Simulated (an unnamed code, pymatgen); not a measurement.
**AgRuS2: Debye–Waller damping**

Space group Pmmm (no. 47), a = 3.0644 Å, b = 3.5106 Å, c = 7.0547 Å.

```
site  atom    x    y       z
  1h    Ag  1/2  1/2     1/2
  1a    Ru    0    0       0
  2r     S    0  1/2  0.7889
```

The structure is made up (other elements in a known structure type) and was relaxed with DFT (PBE) in that symmetry; it need not be stable.

Calculated with pymatgen: kinematic powder X-ray diffraction, neutral independent atoms without anomalous dispersion, Lorentz-polarisation factor of an unpolarised beam without monochromator.

Radiation: X-rays of λ = 0.4959 Å; lines of intensity 1 or more, those present in all columns. Columns: (0) no thermal factor; (1) isotropic B of 1.11 Å² (Ag), 1.3 Å² (Ru) and 1.74 Å² (S); (2) isotropic B of 2.22 Å² (Ag), 2.6 Å² (Ru) and 3.48 Å² (S); (3) larger B, to be found. The cell is held.

| 2θ (°) | hkl | s² (Å⁻²) | I (0) | I (1) | I (2) | I (3) |
| --- | --- | --- | --- | --- | --- | --- |
| 8.06 | 002 | 0.0201 | 39.2 | 40.7 | 41.5 | 43.1 |
| 8.10 | 010 | 0.0203 | 9.9 | 10.1 | 10.2 | 10.2 |
| 9.05 | 011 | 0.0253 | 98.0 | 100.0 | 100.0 | 100.0 |
| 9.28 | 100 | 0.0266 | 4.0 | 3.8 | 3.6 | 3.2 |
| 10.12 | 101 | 0.0316 | 100.0 | 100.0 | 98.1 | 94.3 |
| 11.44 | 012 | 0.0404 | 3.2 | 2.9 | 2.5 | 1.9 |
| 12.11 | 003 | 0.0452 | 1.6 | 1.6 | 1.5 | 1.3 |
| 12.31 | 102 | 0.0467 | 4.9 | 4.7 | 4.4 | 3.9 |
| 12.33 | 110 | 0.0469 | 25.2 | 24.9 | 24.1 | 22.5 |
| 12.98 | 111 | 0.0519 | 1.2 | 1.2 | 1.2 | 1.1 |
| 14.58 | 013 | 0.0655 | 46.3 | 42.3 | 37.9 | 30.4 |
| 14.75 | 112 | 0.0670 | 99.1 | 90.0 | 80.1 | 63.5 |
| 15.28 | 103 | 0.0718 | 18.4 | 17.0 | 15.4 | 12.7 |
| 16.16 | 004 | 0.0804 | 16.2 | 14.3 | 12.4 | 9.2 |
| 16.24 | 020 | 0.0811 | 19.7 | 17.2 | 14.7 | 10.8 |
| 18.16 | 022 | 0.1012 | 9.4 | 8.3 | 7.1 | 5.2 |
| 18.63 | 200 | 0.1065 | 13.1 | 10.7 | 8.6 | 5.5 |
| 19.17 | 121 | 0.1128 | 32.9 | 27.0 | 21.6 | 14.0 |

**Question.** What mean B follows from the first and last columns?

ln(I/I₀) falls as −2B s², with s = sin θ/λ. The slope over the lines that keep I > 1.5 is -8.89 Å², so B ≈ 4.44 Å². The last column used isotropic B of 4.44 Å² (Ag), 5.2 Å² (Ru) and 6.96 Å² (S); the stronger scatterers weigh most. In terms of ⟨u²⟩ = B/8π², that is 0.0563 Å².

Wall times in the study that this comes from, which may hold more runs than are used here (AgRuS2), all on 4 threads of AMD EPYC 9R45 (Zen 5), shared host:

| program | run | level | atoms | k-mesh | cutoff | runs | wall time |
| --- | --- | --- | --- | --- | --- | --- | --- |
| pymatgen | X-ray powder pattern | – | – | – | – | 4 | 0.7 to 0.75 s each |
| unnamed code | cell relaxation | PBE | 4 | 8×7×4 | 420 eV | 1 | 6.2 s |

[Logs are printed without paths, hosts, clocks, repeated set-up lines and the standing remarks that a program may print on its own settings, such as how far it seeks lower states.]

[A formula made up here can match a known compound.]
